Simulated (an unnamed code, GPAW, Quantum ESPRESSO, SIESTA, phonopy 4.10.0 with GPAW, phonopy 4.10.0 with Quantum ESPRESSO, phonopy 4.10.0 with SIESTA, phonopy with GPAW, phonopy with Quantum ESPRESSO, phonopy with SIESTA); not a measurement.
# KZn (Pm-3m): frozen phonons in the unit cell

Is this structure of KZn (Pm-3m) stable at the zone centre, and do the programs agree?

Method: DFT PBE, scalar-relativistic, plane waves, JTH PAW pseudopotentials (first level), in Quantum ESPRESSO 7.5.

Most raw output is cut from this account.

The structure was built from a prototype and need not be the compound's stable phase.

### Step 1. The starting structure

It takes space group Pm-3m (No. 221, cubic). The conventional cell has a = 4.356 Å, b = 4.356 Å, c = 4.356 Å, α = 90.00°, β = 90.00°, γ = 90.00°. K has 8 Zn at 3.77 Å nearest. Nearest to Zn lie 8 K at 3.77 Å. Farther neighbours are not listed.

### Step 2. A first look

A cheap run with smearing and empty bands tells whether the crystal has a gap, which sets the smearing width and the k meshes later on.

This step: DFT PBE, scalar-relativistic, plane waves, PAW; PAW set soft_1 (unnamed code).

Input file input.yaml:

```yaml
crystal:
  lattice:
    - [4.35593061, 0.0, 0.0]
    - [0.0, 4.35593061, 0.0]
    - [0.0, 0.0, 4.35593061]
  atoms:
    - { symbol: K, position: [0.0, 0.0, 0.0] }
    - { symbol: Zn, position: [0.5, 0.5, 0.5] }
kpoints:
  mp_grid: { grid: [4, 4, 4] }
hamiltonian:
  xc: pbe
  pseudopotentials: { kind: paw, paw: { folder: soft_1 } }
scf:
  occupations: { method: gaussian, width: 0.1 }
output:
  forces: true
  stress: true
  eigenvalues: true
```

The run is started by

```bash
$ dft run input.yaml --threads 4 --pin off --max-ram 9216MiB --backend cpu --events-out ev --progress --plain --runs-dir out
```

Elapsed: 0.37 s, on 4 threads of Arm Neoverse V2, shared host; peak memory 0.31 GiB; 1.1 s of CPU time.

Numbers from this step:

| Item | Value |
| --- | --- |
| pressure | -1.001 GPa |
| volume per atom | 41.33 Å³ |
| gap on the k-mesh | 0 eV |

No gap opens on this mesh, so smearing is kept; the start stands at -1.0 GPa.

### Step 3. Relaxing the cell, Quantum ESPRESSO PBE

A level has its own equilibrium cell, which is sought here; levels that aren't relaxed below take the first one's cell. Plane waves with JTH PAW potentials: the basis doesn't move with the atoms and converges with the cutoff.

This step: DFT PBE, scalar-relativistic, plane waves, JTH PAW pseudopotentials (Quantum ESPRESSO 7.5).

Input file relax.py:

```python
import os
import numpy as np
from ase.io import read, write
from ase.calculators.espresso import Espresso, EspressoProfile
from ase.constraints import FixSymmetry
from ase.optimize import BFGS
from ase.filters import FrechetCellFilter

def calculator(label):
    return Espresso(profile=EspressoProfile(command='mpirun -n 4 pw.x -nk 4', pseudo_dir=os.path.abspath('pseudo')), directory=label,
                    pseudopotentials={'K': 'K.upf', 'Zn': 'Zn.upf'}, kpts=(10, 10, 10),
                    input_data=dict(ecutwfc=68.0, ecutrho=340.0, occupations='smearing', smearing='fd', degauss=0.00735, conv_thr=1e-10,
                                    mixing_beta=0.7, electron_maxstep=200, tprnfor=True, tstress=True))

atoms = read('POSCAR')
atoms.set_constraint(FixSymmetry(atoms, symprec=1e-3))
atoms.calc = calculator('relax')
opt = BFGS(FrechetCellFilter(atoms), trajectory='relax.traj')
if not opt.run(fmax=0.002, steps=80):
    raise RuntimeError('relaxation not converged')
print('cell', atoms.cell.cellpar().round(4), 'volume per atom', round(atoms.get_volume() / len(atoms), 4))
```

Input file POSCAR:

```
K  Zn
 1.0000000000000000
     4.3559306099999997    0.0000000000000000    0.0000000000000000
     0.0000000000000000    4.3559306099999997    0.0000000000000000
     0.0000000000000000    0.0000000000000000    4.3559306099999997
 K   Zn 
   1   1
Direct
  0.0000000000000000  0.0000000000000000  0.0000000000000000
  0.5000000000000000  0.5000000000000000  0.5000000000000000
```

The run is started by

```bash
$ python relax.py
```

Step by step:

```csv
step,energy less that of the first step (eV),volume (Å³)
1,0.0000,82.65
2,-0.0015,82.31
3,0.0759,60.98
4,-0.0199,75.85
5,-0.0205,74.52
6,-0.0205,74.38
```

```csv
"conventional cell, symmetrised",before,after,change
a (Å),4.356,4.205,-3.5 %
b (Å),4.356,4.205,-3.5 %
c (Å),4.356,4.205,-3.5 %
volume (Å³/atom),41.33,37.19,-10.0 %
```

The relaxed structure:

```
K Zn
1.0
     4.20542    0.00000    0.00000
     0.00000    4.20542    0.00000
     0.00000    0.00000    4.20542
K Zn
1 1
Direct
  0.00000 0.00000 0.00000
  0.50000 0.50000 0.50000
```

Worked out from the results:

| Quantity | Value |
| --- | --- |
| volume per atom | 37.19 Å³ |

The cutoff is raised for this step, since the stress converges more slowly than the forces and a low one would shrink the cell.

### Step 4. Forces on displaced atoms, Quantum ESPRESSO PBE (own cell)

At the zone centre all cells move alike, so single atoms of the unit cell are moved, by 0.02 Å along the few directions that symmetry leaves unlike.

Input file forces.py:

```python
import os
import numpy as np
from ase.io import read, write
from ase.calculators.espresso import Espresso, EspressoProfile
from glob import glob

def calculator(label):
    return Espresso(profile=EspressoProfile(command='mpirun -n 4 pw.x -nk 4', pseudo_dir=os.path.abspath('pseudo')), directory=label,
                    pseudopotentials={'K': 'K.upf', 'Zn': 'Zn.upf'}, kpts=(10, 10, 10),
                    input_data=dict(ecutwfc=50.0, ecutrho=250.0, occupations='smearing', smearing='fd', degauss=0.00735, conv_thr=1e-10,
                                    mixing_beta=0.7, electron_maxstep=200, tprnfor=True, tstress=False))

forces = []
for name in sorted(glob('POSCAR-*')):
    atoms = read(name, format='vasp')
    atoms.calc = calculator(name.replace('POSCAR', 'disp'))
    forces.append(atoms.get_forces())
    print(name, 'energy', round(atoms.get_potential_energy(), 6), 'eV  largest force', round(float(abs(forces[-1]).max()), 5), 'eV/A', flush=True)
np.save('forces.npy', np.array(forces))
```

Input file POSCAR:

```
K  Zn
 1.0000000000000000
     4.2054202999999983    0.0000000000000000    0.0000000000000000
     0.0000000000000000    4.2054202999999983    0.0000000000000000
     0.0000000000000000    0.0000000000000000    4.2054202999999983
 K   Zn 
   1   1
Direct
  0.0000000000000000  0.0000000000000000  0.0000000000000000
  0.5000000000000000  0.5000000000000000  0.5000000000000000
```

Input file displace.py:

```python
import phonopy
from phonopy.interface.calculator import read_crystal_structure, write_supercells_with_displacements

cell, info = read_crystal_structure('POSCAR', interface_mode='vasp')
ph = phonopy.Phonopy(cell, supercell_matrix=[1, 1, 1], primitive_matrix='P')
ph.generate_displacements(distance=0.02)
write_supercells_with_displacements('vasp', ph.supercell, ph.supercells_with_displacements)
ph.save('phonopy_disp.yaml')
print(len(ph.supercells_with_displacements), 'displaced supercells of', len(ph.supercell), 'atoms')
```

The run is started by

```bash
$ python displace.py
$ python forces.py
```

The largest force components lie between 0.013 and 0.016 eV/Å. The forces are taken at 50 Ry, well under the cutoff of the relaxation, so they carry a larger basis error.

### Step 5. Force constants by phonopy, Quantum ESPRESSO PBE (own cell)

Forces over shifts give the constants, symmetry fills in the rest, and the drift of the forces is removed so that the acoustic modes vanish at Γ.

Input file phonons.py:

```python
import numpy as np
import phonopy

ph = phonopy.load('phonopy_disp.yaml', produce_fc=False, is_nac=False)
f = np.load('forces.npy')
ph.forces = f - f.mean(axis=1, keepdims=True)
ph.produce_force_constants()
ph.symmetrize_force_constants()
ph.run_qpoints([[0, 0, 0]])
print('THz', np.round(ph.qpoints.frequencies[0], 3))
ph.set_irreps([0, 0, 0], degeneracy_tolerance=0.05)
ph.show_irreps()
```

The run is started by

```bash
$ python phonons.py
```

Numbers from this step:

* highest optical zone-centre mode (no LO-TO term): 89.29 cm⁻¹
* lowest optical zone-centre mode: 89.29 cm⁻¹

No LO-TO term; unit eigenvectors of the mass-weighted matrix. Modes at Γ, with each element's share of the kinetic energy:

```csv
mode,frequency (cm⁻¹),symmetry,K %,Zn %
1,0.0,T1u,37,63
2,0.0,T1u,37,63
3,0.0,T1u,37,63
4,89.3,T1u,63,37
5,89.3,T1u,63,37
6,89.3,T1u,63,37
```

Displacements in mode 5 (89.3 cm⁻¹), the largest set to 1:
```
K1   0.00  0.00  1.00
Zn2  0.00  0.00 -0.60
```

The lowest optical mode at Γ lies at 89 cm⁻¹.

### Step 6. Relaxing the cell, GPAW PBE

A level has its own equilibrium cell, which is sought here; levels that aren't relaxed below take the first one's cell. Plane waves don't move with the atoms and converge with the cutoff; the PAW setups add fixed atomic parts.

This step: DFT PBE, scalar-relativistic, plane waves, GPAW PAW setups (GPAW 26.7.0).

Input file relax.py:

```python
import os
import numpy as np
from ase.io import read, write
from gpaw import GPAW, PW, FermiDirac
from ase.constraints import FixSymmetry
from ase.optimize import BFGS
from ase.filters import FrechetCellFilter

def calculator(label):
    return GPAW(mode=PW(650), xc='PBE', kpts={'size': (10, 10, 10), 'gamma': True}, occupations=FermiDirac(0.1),
                convergence={'forces': 1e-4, 'density': 1e-7}, maxiter=200, txt=label + '.txt')

atoms = read('POSCAR')
atoms.set_constraint(FixSymmetry(atoms, symprec=1e-3))
atoms.calc = calculator('relax')
opt = BFGS(FrechetCellFilter(atoms), trajectory='relax.traj')
if not opt.run(fmax=0.002, steps=80):
    raise RuntimeError('relaxation not converged')
print('cell', atoms.cell.cellpar().round(4), 'volume per atom', round(atoms.get_volume() / len(atoms), 4))
```

POSCAR is that of step 4.

The run is started by

```bash
$ mpirun -n 4 gpaw python relax.py
```

Little changed from the start: no atom moved by 0.005 Å and no cell edge by 0.1 %.

Numbers from this step:

| Quantity | Value |
| --- | --- |
| volume per atom | 37.08 Å³ |

Its volume is 0.3 % below that of the first level. The cutoff is raised for this step, since the stress converges more slowly than the forces and a low one would shrink the cell.

### Step 7. Displaced cells, GPAW PBE (own cell)

Input file forces.py:

```python
import os
import numpy as np
from ase.io import read, write
from gpaw import GPAW, PW, FermiDirac
from glob import glob
from ase.parallel import parprint, world

def calculator(label):
    return GPAW(mode=PW(600), xc='PBE', kpts={'size': (10, 10, 10), 'gamma': True}, occupations=FermiDirac(0.1),
                convergence={'forces': 1e-4, 'density': 1e-7}, maxiter=200, txt=label + '.txt')

forces = []
for name in sorted(glob('POSCAR-*')):
    atoms = read(name, format='vasp')
    atoms.calc = calculator(name.replace('POSCAR', 'disp'))
    forces.append(atoms.get_forces())
    parprint(name, 'energy', round(atoms.get_potential_energy(), 6), 'eV  largest force', round(float(abs(forces[-1]).max()), 5), 'eV/A', flush=True)
if world.rank == 0:
    np.save('forces.npy', np.array(forces))
```

Input file POSCAR:

```
K  Zn
 1.0000000000000000
     4.2013411000000014    0.0000000000000000    0.0000000000000000
     0.0000000000000000    4.2013411000000014    0.0000000000000000
     0.0000000000000000    0.0000000000000000    4.2013411000000014
 K   Zn 
   1   1
Direct
  0.0000000000000000  0.0000000000000000  0.0000000000000000
  0.5000000000000000  0.5000000000000000  0.5000000000000000
```

displace.py is that of step 4.

The run is started by

```bash
$ python displace.py
$ mpirun -n 4 gpaw python forces.py
```

Worked out from the results:

- net force left over, by displaced cell: 3.00e-5, 1.00e-5 eV/Å

The largest force component is 0.016 eV/Å.

### Step 8. Force constants by phonopy, GPAW PBE (own cell)

phonons.py is that of step 5.

The run is started by

```bash
$ python phonons.py
```

Worked out from the results:

* highest optical zone-centre mode (no LO-TO term): 93.1 cm⁻¹
* lowest optical zone-centre mode: 93.1 cm⁻¹

No LO-TO term; unit eigenvectors of the mass-weighted matrix. The modes at Γ (shares of kinetic energy by element, %):

```csv
mode,frequency (cm⁻¹),symmetry,K %,Zn %
1,0.0,T1u,37,63
2,0.0,T1u,37,63
3,0.0,T1u,37,63
4,93.1,T1u,63,37
5,93.1,T1u,63,37
6,93.1,T1u,63,37
```

The highest optical mode goes from 89 cm⁻¹ in the first level to 93 cm⁻¹, in a cell 0.3 % smaller, which alone would push it that way.

### Step 9. Side by side: Quantum ESPRESSO PBE JTH PAW 50 (own cell) and GPAW PBE 600 (own cell)

Both runs label their modes, so like is set beside like.

Worked out from the results:

| Item | Value |
| --- | --- |
| root-mean-square difference | 3.81 cm⁻¹ |
| largest difference | 3.81 cm⁻¹ |

Optical modes, paired by symmetry label. Frequencies side by side, by row:

```csv
q (reciprocal lattice),mode,Quantum ESPRESSO PBE JTH PAW 50 (own cell) (cm⁻¹),GPAW PBE 600 (own cell) (cm⁻¹)
0 0 0,4,89.29,93.1
0 0 0,5,89.29,93.1
0 0 0,6,89.29,93.1
```

The largest difference on the solved modes is 3.8 cm⁻¹, 4.3 % of the first level's highest frequency, on a mode that goes from 89 to 93 cm⁻¹.

### Step 10. The level's own cell, SIESTA PBE DZP

A level has its own equilibrium cell, which is sought here; levels that aren't relaxed below take the first one's cell. Strictly confined atomic orbitals (DZP) keep the basis small; forces then carry an error of the basis and a ripple from the real-space grid.

This step: DFT PBE, numerical atomic orbitals (DZP), PseudoDojo norm-conserving pseudopotentials converted to PSML (SIESTA 5.4.2).

Input file relax.py:

```python
import os
import numpy as np
from ase.io import read, write
from ase.units import Rydberg
from ase.calculators.siesta import Siesta
from ase.calculators.siesta.parameters import Species
from ase.constraints import FixSymmetry
from ase.optimize import BFGS
from ase.filters import FrechetCellFilter

def calculator(label):
    return Siesta(label='siesta', directory=label, command='mpirun -n 4 siesta < PREFIX.fdf > PREFIX.out', xc='PBE', basis_set='DZP',
                  energy_shift=0.01 * Rydberg, mesh_cutoff=800 * Rydberg, spin='non-polarized', pseudo_path=os.path.abspath('pseudo'), symlink_pseudos=True,
                  species=[Species(symbol=e, basis_set='DZP', pseudopotential=e + '.psml') for e in ['K', 'Zn']],
                  fdf_arguments={'kgrid.MonkhorstPack': ['10 0 0 0.0', '0 10 0 0.0', '0 0 10 0.0'], 'SCF.DM.Tolerance': 1e-6, 'MaxSCFIterations': 200, 'SCF.MustConverge': True,
                                 'ElectronicTemperature': '0.1 eV', 'SCF.Mixer.Weight': 0.2, 'SCF.Mixer.History': 8, 'Diag.ParallelOverK': True,
                                 'Grid.CellSampling': ['0.5 0.5 0.0', '0.5 0.0 0.5', '0.0 0.5 0.5']})

atoms = read('POSCAR')
atoms.set_constraint(FixSymmetry(atoms, symprec=1e-3))
atoms.calc = calculator('relax')
opt = BFGS(FrechetCellFilter(atoms), trajectory='relax.traj')
if not opt.run(fmax=0.002, steps=80):
    raise RuntimeError('relaxation not converged')
print('cell', atoms.cell.cellpar().round(4), 'volume per atom', round(atoms.get_volume() / len(atoms), 4))
```

Input file POSCAR:

```
K  Zn
 1.0000000000000000
     4.2054202999999983    0.0000000000000000    0.0000000000000000
     0.0000000000000000    4.2054202999999983    0.0000000000000000
     0.0000000000000000    0.0000000000000000    4.2054202999999983
 K   Zn 
   1   1
Direct
  0.0000000000000000  0.0000000000000000  0.0000000000000000
  0.5000000000000000  0.5000000000000000  0.5000000000000000
```

The run is started by

```bash
$ python relax.py
```

Step by step:

```csv
step,energy less that of the first step (eV),volume (Å³)
1,0.0000,74.38
2,0.0000,74.35
3,-0.0029,69.30
4,0.0310,61.30
5,-0.0029,69.09
6,-0.0029,68.98
7,-0.0029,68.87
```

```csv
"conventional cell, symmetrised",before,after,change
a (Å),4.205,4.099,-2.5 %
b (Å),4.205,4.099,-2.5 %
c (Å),4.205,4.099,-2.5 %
volume (Å³/atom),37.19,34.43,-7.4 %
```

The relaxed structure:

```xyz
2
Lattice="4.0989 0.0000 0.0000 0.0000 4.0989 0.0000 0.0000 0.0000 4.0989" Properties=species:S:1:pos:R:3 pbc="T T T"
K     0.0000    0.0000    0.0000
Zn    2.0495    2.0495    2.0495
```

Numbers from this step:

* volume per atom: 34.43 Å³

Its volume is 7.4 % below that of the first level, more than one functional should allow: the basis or the potentials of one of the two are at fault.

### Step 11. Displaced cells, SIESTA PBE DZP (own cell)

Input file forces.py:

```python
import os
import numpy as np
from ase.io import read, write
from ase.units import Rydberg
from ase.calculators.siesta import Siesta
from ase.calculators.siesta.parameters import Species
from glob import glob

def calculator(label):
    return Siesta(label='siesta', directory=label, command='mpirun -n 4 siesta < PREFIX.fdf > PREFIX.out', xc='PBE', basis_set='DZP',
                  energy_shift=0.01 * Rydberg, mesh_cutoff=800 * Rydberg, spin='non-polarized', pseudo_path=os.path.abspath('pseudo'), symlink_pseudos=True,
                  species=[Species(symbol=e, basis_set='DZP', pseudopotential=e + '.psml') for e in ['K', 'Zn']],
                  fdf_arguments={'kgrid.MonkhorstPack': ['10 0 0 0.0', '0 10 0 0.0', '0 0 10 0.0'], 'SCF.DM.Tolerance': 1e-6, 'MaxSCFIterations': 200, 'SCF.MustConverge': True,
                                 'ElectronicTemperature': '0.1 eV', 'SCF.Mixer.Weight': 0.2, 'SCF.Mixer.History': 8, 'Diag.ParallelOverK': True,
                                 'Grid.CellSampling': ['0.5 0.5 0.0', '0.5 0.0 0.5', '0.0 0.5 0.5']})

forces = []
for name in sorted(glob('POSCAR-*')):
    atoms = read(name, format='vasp')
    atoms.calc = calculator(name.replace('POSCAR', 'disp'))
    forces.append(atoms.get_forces())
    print(name, 'energy', round(atoms.get_potential_energy(), 6), 'eV  largest force', round(float(abs(forces[-1]).max()), 5), 'eV/A', flush=True)
np.save('forces.npy', np.array(forces))
```

Input file POSCAR:

```
K  Zn
 1.0000000000000000
     4.0989018999999987    0.0000000000000000    0.0000000000000000
     0.0000000000000000    4.0989018999999987    0.0000000000000000
     0.0000000000000000    0.0000000000000000    4.0989018999999987
 K   Zn 
   1   1
Direct
  0.0000000000000000  0.0000000000000000  0.0000000000000000
  0.5000000000000000  0.5000000000000000  0.5000000000000000
```

displace.py is that of step 7.

The run is started by

```bash
$ python displace.py
$ python forces.py
```

Worked out from the results:

```yaml
net_force_left_over_by_displaced_cell: 1.80e-4, 6.80e-4 eV/Å
```

The largest force component is 0.019 eV/Å.

### Step 12. Force constants by phonopy, SIESTA PBE DZP (own cell)

phonons.py is that of step 8.

The run is started by

```bash
$ python phonons.py
```

Worked out from the results:

```yaml
highest_optical_zone_centre_mode_no_lo_to_term: 101.7 cm⁻¹
lowest_optical_zone_centre_mode: 101.7 cm⁻¹
```

No LO-TO term; unit eigenvectors of the mass-weighted matrix. Modes at Γ, with each element's share of the kinetic energy:

```csv
mode,frequency (cm⁻¹),symmetry,K %,Zn %
1,0.0,T1u,37,63
2,0.0,T1u,37,63
3,0.0,T1u,37,63
4,101.7,T1u,63,37
5,101.7,T1u,63,37
6,101.7,T1u,63,37
```

The highest optical mode goes from 89 cm⁻¹ in the first level to 102 cm⁻¹, in a cell 7.4 % smaller, which alone would push it that way.

### Step 13. The two compared: Quantum ESPRESSO PBE JTH PAW 50 (own cell) and SIESTA PBE DZP (own cell)

Worked out from the results:

```yaml
root_mean_square_difference: 12.37 cm⁻¹
largest_difference: 12.37 cm⁻¹
```

Optical modes, paired by symmetry label. Frequencies side by side, by row:

```csv
q (reciprocal lattice),mode,Quantum ESPRESSO PBE JTH PAW 50 (own cell) (cm⁻¹),SIESTA PBE DZP (own cell) (cm⁻¹)
0 0 0,4,89.29,101.7
0 0 0,5,89.29,101.7
0 0 0,6,89.29,101.7
```

The largest difference on the solved modes is 12.4 cm⁻¹, 14 % of the first level's highest frequency, on a mode that goes from 89 to 102 cm⁻¹. With one functional a miss of this size is no scatter between programs: it points to the atomic-orbital basis or the pseudopotentials of the second run.

(Part 1 of 2 ends here.)

[Host names and launcher messages were left out of these logs when they were recorded.]

[Logs are printed without paths, hosts, clocks, repeated set-up lines and the standing remarks that a program may print on its own settings, such as how far it seeks lower states.]

[Hosts, paths, dates, database ids (printed as entryN), source tags and the programs' standing remarks are cut or masked in the printed files.]
